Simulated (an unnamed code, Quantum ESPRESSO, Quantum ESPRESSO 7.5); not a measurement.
# 5 layers of MgO(001) between Pd(100) leads: ballistic transmission

How well does the junction conduct in the ballistic limit? It is: 5 layers of MgO(001) between Pd(100) leads.

Program: Quantum ESPRESSO 7.5. Level of theory: plane-wave DFT, LDA, GBRV ultrasoft pseudopotentials (cross-check by the unnamed code with PAW datasets). Results are calculated unless marked as measured.

## Step 1: The starting structure

The cell holds 27 atoms: 17 Pd, 5 O and 5 Mg. Cell: a = 2.786 Å, b = 2.786 Å, c = 44.720 Å, α = 90.0°, β = 90.0°, γ = 90.0°. It derives from MgO. Regions: left lead, 8 atoms (8 Pd); channel, 11 atoms (5 O, 5 Mg and 1 Pd); right lead, 8 atoms (8 Pd). The structure is stacked along c, and the current runs across the ab planes.

## Step 2: Self-consistent run

One periodic cell holds a stretch of lead, the junction and more lead; the atoms stay as built.

scf.in reads:

```
&control
  prefix = 'scf'
  outdir = './out'
  pseudo_dir = './pseudo'
  calculation = 'scf'
  tprnfor = .true.
/
&system
  ibrav = 0
  nat = 27
  ntyp = 3
  ecutwfc = 40
  ecutrho = 200
  occupations = 'smearing'
  smearing = 'mv'
  degauss = 0.01
/
&electrons
  conv_thr = 1e-07
  mixing_beta = 0.25
  electron_maxstep = 120
  mixing_mode = 'local-TF'
/
ATOMIC_SPECIES
  Pd  106.4200  pd_lda_v1.4.uspp.F.UPF
  O   15.9990  o_lda_v1.2.uspp.F.UPF
  Mg  24.3050  mg_lda_v1.4.uspp.F.UPF
CELL_PARAMETERS angstrom
  2.78600071787500 0.00000000000000 0.00000000000000
  0.00000000000000 2.78600071787500 0.00000000000000
  0.00000000000000 0.00000000000000 44.72000000000000
ATOMIC_POSITIONS crystal
  Pd  0.000000000000 0.000000000000 0.000000000000
  Pd  0.500000000000 0.500000000000 0.044051878354
  Pd  0.000000000000 0.000000000000 0.088103756708
  Pd  0.500000000000 0.500000000000 0.132155635063
  Pd  0.000000000000 0.000000000000 0.176207513417
  Pd  0.500000000000 0.500000000000 0.220259391771
  Pd  0.000000000000 0.000000000000 0.264311270125
  Pd  0.500000000000 0.500000000000 0.308363148479
  O   0.500000000000 0.500000000000 0.357558139535
  Mg  0.000000000000 0.000000000000 0.357558139535
  O   0.000000000000 0.000000000000 0.406753130590
  Mg  0.500000000000 0.500000000000 0.406753130590
  O   0.500000000000 0.500000000000 0.455948121646
  Mg  0.000000000000 0.000000000000 0.455948121646
  O   0.000000000000 0.000000000000 0.505143112701
  Mg  0.500000000000 0.500000000000 0.505143112701
  O   0.500000000000 0.500000000000 0.554338103757
  Mg  0.000000000000 0.000000000000 0.554338103757
  Pd  0.500000000000 0.500000000000 0.603533094812
  Pd  0.000000000000 0.000000000000 0.647584973166
  Pd  0.500000000000 0.500000000000 0.691636851521
  Pd  0.000000000000 0.000000000000 0.735688729875
  Pd  0.500000000000 0.500000000000 0.779740608229
  Pd  0.000000000000 0.000000000000 0.823792486583
  Pd  0.500000000000 0.500000000000 0.867844364937
  Pd  0.000000000000 0.000000000000 0.911896243292
  Pd  0.500000000000 0.500000000000 0.955948121646
K_POINTS automatic
  9 9 1 0 0 0
```

Launch:

```console
$ OMP_NUM_THREADS=1 mpirun -n 4 pw.x -nk 4 -in scf.in > scf.out
```

The log of the run:

```text
Program PWSCF v.7.5 starts
[citation notice left out]

     Parallel version (MPI & OpenMP), running on       4 processor cores
     Number of MPI processes:                 4
     Threads/MPI process:                     1

     MPI processes distributed on     1 nodes
[...]
Current dimensions of program PWSCF are:
     Max number of different atomic species (ntypx) = 10
     Max number of k-points (npk) =  40000
     Max angular momentum in pseudopotentials (lmaxx) =  4
     Message from routine setup:
     using ibrav=0 with symmetry is DISCOURAGED, use correct ibrav instead

     K-points division:     npool     =       4
     Subspace diagonalization in iterative solution of the eigenvalue problem:
     a serial algorithm will be used

     G-vector sticks info
     --------------------
     sticks:   dense  smooth     PW     G-vecs:    dense   smooth      PW
     Sum         437     349    109               111897    80089   13979

     Using Slab Decomposition

     bravais-lattice index     =            0
     lattice parameter (alat)  =       5.2648  a.u.
     unit-cell volume          =    2342.3988 (a.u.)^3
     number of atoms/cell      =           27
     number of atomic types    =            3
     number of electrons       =       352.00
     number of Kohn-Sham states=          211
     kinetic-energy cutoff     =      40.0000  Ry
     charge density cutoff     =     200.0000  Ry
     scf convergence threshold =      1.0E-07
     mixing beta               =       0.2500
     number of iterations used =            8  local-TF  mixing
     Exchange-correlation=  SLA  PZ   NOGX NOGC
                           (   1   1   0   0   0   0   0)

     celldm(1)=   5.264778  celldm(2)=   0.000000  celldm(3)=   0.000000
     celldm(4)=   0.000000  celldm(5)=   0.000000  celldm(6)=   0.000000

     crystal axes: (cart. coord. in units of alat)
               a(1) = (   1.000000   0.000000   0.000000 )
               a(2) = (   0.000000   1.000000   0.000000 )
               a(3) = (   0.000000   0.000000  16.051683 )

     reciprocal axes: (cart. coord. in units 2 pi/alat)
               b(1) = (  1.000000  0.000000  0.000000 )
               b(2) = (  0.000000  1.000000  0.000000 )
               b(3) = (  0.000000  0.000000  0.062299 )

     PseudoPot. # 1 for Pd read from file:
     ./pseudo/pd_lda_v1.4.uspp.F.UPF
     Pseudo is Ultrasoft + core correction, Zval = 16.0
     Generated by new atomic code, or converted to UPF format
     Using radial grid of  887 points,  6 beta functions with:
                l(1) =   0
                l(2) =   0
                l(3) =   1
                l(4) =   1
                l(5) =   2
                l(6) =   2
     Q(r) pseudized with  8 coefficients,  rinner =    1.130   1.130   1.130
                                                       1.130   1.130

     PseudoPot. # 2 for O  read from file:
     ./pseudo/o_lda_v1.2.uspp.F.UPF
     Pseudo is Ultrasoft + core correction, Zval =  6.0
     Generated by new atomic code, or converted to UPF format
     Using radial grid of  737 points,  5 beta functions with:
                l(1) =   0
                l(2) =   0
                l(3) =   1
                l(4) =   1
                l(5) =   2
     Q(r) pseudized with  8 coefficients,  rinner =    0.900   0.900   0.900
                                                       0.900   0.900

     PseudoPot. # 3 for Mg read from file:
     ./pseudo/mg_lda_v1.4.uspp.F.UPF
     Pseudo is Ultrasoft, Zval = 10.0
     Generated by new atomic code, or converted to UPF format
     Using radial grid of  821 points,  7 beta functions with:
                l(1) =   0
                l(2) =   0
                l(3) =   0
                l(4) =   1
                l(5) =   1
                l(6) =   2
                l(7) =   2
     Q(r) pseudized with  8 coefficients,  rinner =    1.200   1.200   1.200
                                                       1.200   1.200

     atomic species   valence    mass     pseudopotential
     Pd               16.00   106.42000     Pd( 1.00)
     O                 6.00    15.99900     O ( 1.00)
     Mg               10.00    24.30500     Mg( 1.00)

      8 Sym. Ops. (no inversion) found

   Cartesian axes

     site n.     atom                  positions (alat units)
         1        Pd     tau(   1) = (   0.0000000   0.0000000   0.0000000  )
         2        Pd     tau(   2) = (   0.5000000   0.5000000   0.7071068  )
         3        Pd     tau(   3) = (   0.0000000   0.0000000   1.4142136  )
         4        Pd     tau(   4) = (   0.5000000   0.5000000   2.1213203  )
         5        Pd     tau(   5) = (   0.0000000   0.0000000   2.8284271  )
         6        Pd     tau(   6) = (   0.5000000   0.5000000   3.5355339  )
         7        Pd     tau(   7) = (   0.0000000   0.0000000   4.2426407  )
         8        Pd     tau(   8) = (   0.5000000   0.5000000   4.9497475  )
         9        O      tau(   9) = (   0.5000000   0.5000000   5.7394099  )
        10        Mg     tau(  10) = (   0.0000000   0.0000000   5.7394099  )
        11        O      tau(  11) = (   0.0000000   0.0000000   6.5290723  )
        12        Mg     tau(  12) = (   0.5000000   0.5000000   6.5290723  )
        13        O      tau(  13) = (   0.5000000   0.5000000   7.3187347  )
        14        Mg     tau(  14) = (   0.0000000   0.0000000   7.3187347  )
        15        O      tau(  15) = (   0.0000000   0.0000000   8.1083970  )
        16        Mg     tau(  16) = (   0.5000000   0.5000000   8.1083970  )
        17        O      tau(  17) = (   0.5000000   0.5000000   8.8980594  )
        18        Mg     tau(  18) = (   0.0000000   0.0000000   8.8980594  )
        19        Pd     tau(  19) = (   0.5000000   0.5000000   9.6877218  )
        20        Pd     tau(  20) = (   0.0000000   0.0000000  10.3948286  )
        21        Pd     tau(  21) = (   0.5000000   0.5000000  11.1019354  )
        22        Pd     tau(  22) = (   0.0000000   0.0000000  11.8090422  )
        23        Pd     tau(  23) = (   0.5000000   0.5000000  12.5161490  )
        24        Pd     tau(  24) = (   0.0000000   0.0000000  13.2232557  )
        25        Pd     tau(  25) = (   0.5000000   0.5000000  13.9303625  )
        26        Pd     tau(  26) = (   0.0000000   0.0000000  14.6374693  )
        27        Pd     tau(  27) = (   0.5000000   0.5000000  15.3445761  )

     number of k points=    15  Marzari-Vanderbilt smearing, width (Ry)=  0.0100
                       cart. coord. in units 2pi/alat
[...]
13.5472  13.6284  13.6341  13.6492  13.6773  13.7462  13.7612  13.7881
    13.8795  13.8978  13.9510  13.9884  14.0272  14.0981  14.1772  14.1826
    14.3147  14.3158  14.3196  14.3391  14.4671  14.4900  14.4959  14.5018
    14.6163  14.7028  14.8907  15.0812  15.2656  15.3953  15.4249  15.4261
    15.5253  15.5400  15.5580  15.5698  15.6504  15.6563  15.6939  15.7026
    15.7479  15.7820  15.8095  15.8806  15.8933  15.9412  15.9442  16.0250
    16.6189  17.3022  18.0446  18.8245  19.6253  20.3944  21.0563  21.1378
    21.2585  21.6124  21.7110  21.8295  22.4205  23.0009  23.1345  23.2389
    23.4633  23.6456  23.9007  23.9183  24.3117  24.5531  24.6387  24.9714
    25.1934  25.4386  25.6668

          k = 0.0000 0.4444 0.0000 (  9990 PWs)   bands (ev):

   -58.2587 -58.2570 -58.2561 -58.1367 -58.1360 -33.9060 -33.9059 -33.8981
   -33.8974 -33.8846 -33.8841 -33.8645 -33.8642 -33.8455 -33.8452 -33.8290
   -33.8270 -33.8175 -33.8094 -33.7995 -33.7766 -33.7758 -33.7276 -33.7159
   -33.7016 -33.6830 -33.6674 -33.6644 -33.6511 -33.6439 -33.6363 -33.6249
   -33.6161 -33.6156 -33.6150 -33.6139 -33.6133 -33.6103 -33.6077 -33.6074
   -33.6051 -33.6025 -33.6025 -33.6017 -33.5993 -33.5968 -33.5930 -33.5920
   -33.5857 -33.5857 -33.5591 -33.5591 -33.5589 -33.5589 -33.5474 -33.5474
   -25.8013 -25.8008 -25.7833 -25.7530 -25.7342 -25.7288 -25.6689 -25.6659
   -25.6646 -25.6505 -25.6498 -25.6218 -25.6211 -25.5416 -25.5409  -3.1864
    -3.0930  -2.9961  -2.9267  -2.8992   7.9589   7.9719   8.3181   8.3891
     8.6892  10.0687  10.4373  10.8740  10.8871  10.9157  10.9552  10.9580
    11.0629  11.0910  11.2083  11.2100  11.3801  11.4180  11.5016  11.5073
    11.6311  11.6773  11.8341  11.8363  12.0135  12.0920  12.1074  12.1225
    12.1660  12.1687  12.2275  12.2773  12.6552  12.7464  12.7567  12.8061
    12.8393  12.8902  12.9256  12.9791  13.0324  13.0974  13.1120  13.1275
    13.1748  13.1857  13.1956  13.2079  13.2171  13.2247  13.2323  13.2328
    13.2329  13.2866  13.2884  13.3670  13.3763  13.3779  13.4169  13.4958
    13.4962  13.6356  13.6358  13.6793  13.7098  13.7939  13.7964  13.9655
    13.9656  14.0269  14.0865  14.1054  14.1438  14.2354  14.3661  14.5470
    14.5518  14.7087  14.7246  14.9013  15.0495  15.0501  15.0508  15.0652
    15.2222  15.2468  15.3802  15.4134  15.4309  15.5591  15.5921  15.5997
    15.6847  15.7342  15.7376  15.8382  15.8398  15.8680  15.9017  15.9020
    16.3867  16.3896  16.5980  16.7719  16.8830  16.9398  17.0610  17.1366
    17.1830  17.4388  17.9715  18.4338  18.7835  19.0121  19.1382  19.1971
    19.2207  21.1029  21.1847  21.7013  21.8603  22.6592  22.9442  23.0037
    23.1690  23.2181  23.4741  23.7123  23.8254  23.9930  24.3068  24.5618
    24.8303  24.9811  25.0432

          k = 0.1111 0.1111 0.0000 ( 10067 PWs)   bands (ev):

   -58.2682 -58.2629 -58.2589 -58.1426 -58.1419 -33.8667 -33.8616 -33.8530
   -33.8343 -33.8192 -33.8019 -33.7833 -33.7708 -33.7554 -33.7328 -33.7099
   -33.7049 -33.7048 -33.6969 -33.6859 -33.6843 -33.6793 -33.6785 -33.6715
   -33.6688 -33.6586 -33.6550 -33.6537 -33.6455 -33.6398 -33.6343 -33.6311
   -33.6257 -33.6226 -33.6148 -33.6141 -33.6115 -33.6030 -33.6007 -33.6002
   -33.5923 -33.5899 -33.5839 -33.5824 -33.5747 -33.5742 -33.5685 -33.5673
   -33.5604 -33.5594 -33.5495 -33.5494 -33.5416 -33.5416 -33.5296 -33.5296
   -25.7875 -25.7619 -25.7299 -25.7008 -25.6977 -25.6890 -25.6882 -25.6854
   -25.6789 -25.6265 -25.6259 -25.5660 -25.5653 -25.5638 -25.5631  -4.3006
    -4.0310  -3.6678  -3.2974  -3.0234   8.4410   8.7624   9.3518   9.5354
     9.6735   9.8032  10.1026  10.1607  10.5302  10.6562  11.0490  11.0786
    11.1782  11.2317  11.2417  11.2570  11.3892  11.3914  11.4188  11.4217
    11.4592  11.4594  11.5079  11.5191  11.5873  11.6018  11.6464  11.6628
    11.6792  11.7270  11.7767  11.8125  11.8360  11.9076  11.9476  12.0381
    12.1034  12.2209  12.2377  12.3644  12.3939  12.5295  12.5429  12.6798
    12.7964  12.8771  12.9178  12.9277  13.2884  13.2890  13.4013  13.4084
    13.4869  13.4873  13.5058  13.5069  13.5115  13.5173  13.5362  13.5701
    13.5718  13.5825  13.6470  13.6851  13.7893  13.8411  13.9473  14.0294
    14.1215  14.2417  14.3062  14.3802  14.3802  14.4512  14.4761  14.4767
    14.4855  14.4891  14.5235  14.5317  14.6415  14.6748  14.7288  14.7945
    14.7973  14.8968  14.8990  14.9497  14.9611  14.9928  15.0707  15.1116
    15.2286  15.2564  15.2642  15.3858  15.3947  15.4808  15.4897  15.5042
    15.5094  15.5105  15.6123  15.7455  15.8330  15.9391  16.0867  16.1160
    16.1793  16.4789  16.9138  17.4499  18.0096  18.6487  19.1331  19.8013
    20.0092  20.6200  20.7574  21.8020  23.2180  23.7538  24.3136  24.4669
    24.9877  25.1516  26.0303  26.1646  26.3117  27.0223  27.0778  27.3349
    27.5873  27.9324  28.0689

[...]
the Fermi energy is    15.9326 ev

!    total energy              =   -4167.44151497 Ry
     estimated scf accuracy    <       0.00000007 Ry
     smearing contrib. (-TS)   =       0.00115798 Ry
     internal energy E=F+TS    =   -4167.44267295 Ry

     The total energy is F=E-TS. E is the sum of the following terms:
     one-electron contribution =   -1619.30754676 Ry
     hartree contribution      =    1056.17175140 Ry
     xc contribution           =    -648.64440009 Ry
     ewald contribution        =   -2955.66247750 Ry

     convergence has been achieved in  50 iterations

     negative rho (up, down):  1.253E+00 0.000E+00

     Forces acting on atoms (cartesian axes, Ry/au):

     atom    1 type  1   force =     0.00000000    0.00000000   -0.00058514
     atom    2 type  1   force =     0.00000000    0.00000000   -0.00034186
     atom    3 type  1   force =     0.00000000    0.00000000    0.00026142
     atom    4 type  1   force =     0.00000000    0.00000000    0.00105085
     atom    5 type  1   force =     0.00000000    0.00000000   -0.00034747
     atom    6 type  1   force =     0.00000000    0.00000000   -0.00152256
     atom    7 type  1   force =     0.00000000    0.00000000   -0.01016888
     atom    8 type  1   force =     0.00000000    0.00000000   -0.03337933
     atom    9 type  2   force =     0.00000000    0.00000000    0.04951035
     atom   10 type  3   force =     0.00000000    0.00000000   -0.02443753
     atom   11 type  2   force =     0.00000000    0.00000000    0.00105888
     atom   12 type  3   force =     0.00000000    0.00000000    0.00047133
     atom   13 type  2   force =     0.00000000    0.00000000    0.00001603
     atom   14 type  3   force =     0.00000000    0.00000000    0.00021856
     atom   15 type  2   force =     0.00000000    0.00000000   -0.00103378
     atom   16 type  3   force =     0.00000000    0.00000000   -0.00018839
     atom   17 type  2   force =     0.00000000    0.00000000   -0.04949911
     atom   18 type  3   force =     0.00000000    0.00000000    0.02450340
     atom   19 type  1   force =     0.00000000    0.00000000    0.03333406
     atom   20 type  1   force =     0.00000000    0.00000000    0.01013846
     atom   21 type  1   force =     0.00000000    0.00000000    0.00148025
     atom   22 type  1   force =     0.00000000    0.00000000    0.00029762
     atom   23 type  1   force =     0.00000000    0.00000000   -0.00111546
     atom   24 type  1   force =     0.00000000    0.00000000   -0.00034702
     atom   25 type  1   force =     0.00000000    0.00000000    0.00023865
     atom   26 type  1   force =     0.00000000    0.00000000    0.00045732
     atom   27 type  1   force =     0.00000000    0.00000000   -0.00007066

     Total force =     0.092418     Total SCF correction =     0.001973

[...]
=------------------------------------------------------------------------------=
   JOB DONE.
=------------------------------------------------------------------------------=
```

Wall time 25 min (4 MPI ranks of Arm Neoverse V2, shared host); peak memory 2.1 GiB.

Numbers from this step:

| Quantity | Value |
| --- | --- |
| free energy | -56700.9304 eV |
| Fermi energy | 15.93 eV |

The program's own clock; routines nest. Time by routine:

| routine | wall time (s) | calls |
| --- | --- | --- |
| PWSCF | 1483 | 1 |
| electrons | 1465 | 1 |
| c_bands | 1306 | 50 |
| cegterg | 1232 | 200 |
| h_psi | 566.6 | 828 |
| fftw | 295.3 | 231114 |
| vloc_psi | 267.8 | 828 |
| calbec | 216.1 | 1044 |
| add_vuspsi | 147.6 | 828 |
| s_psi | 147.6 | 828 |
| h_psi:calbec | 146.8 | 828 |
| sum_band | 140.7 | 50 |
| cdiaghg | 49.17 | 824 |
| init_run | 11.88 | 1 |

The run needed 50 iterations to bring the estimated error under 1e-07 Ry; the largest force on any atom, held or free, is 1.27 eV/Å.

(Continued in part 2 of 4.)

[Logs are printed without paths, hosts, clocks, repeated set-up lines and the standing remarks that a program may print on its own settings, such as how far it seeks lower states.]

[Hosts, paths, dates, database ids (printed as entryN), source tags and the programs' standing remarks are cut or masked in the printed files.]

[Maps of the electrostatic potential energy from the unnamed code leave out the sawtooth potential of an applied field or a dipole correction, so their vacuum need not be flat; planar profiles and work functions include it.]
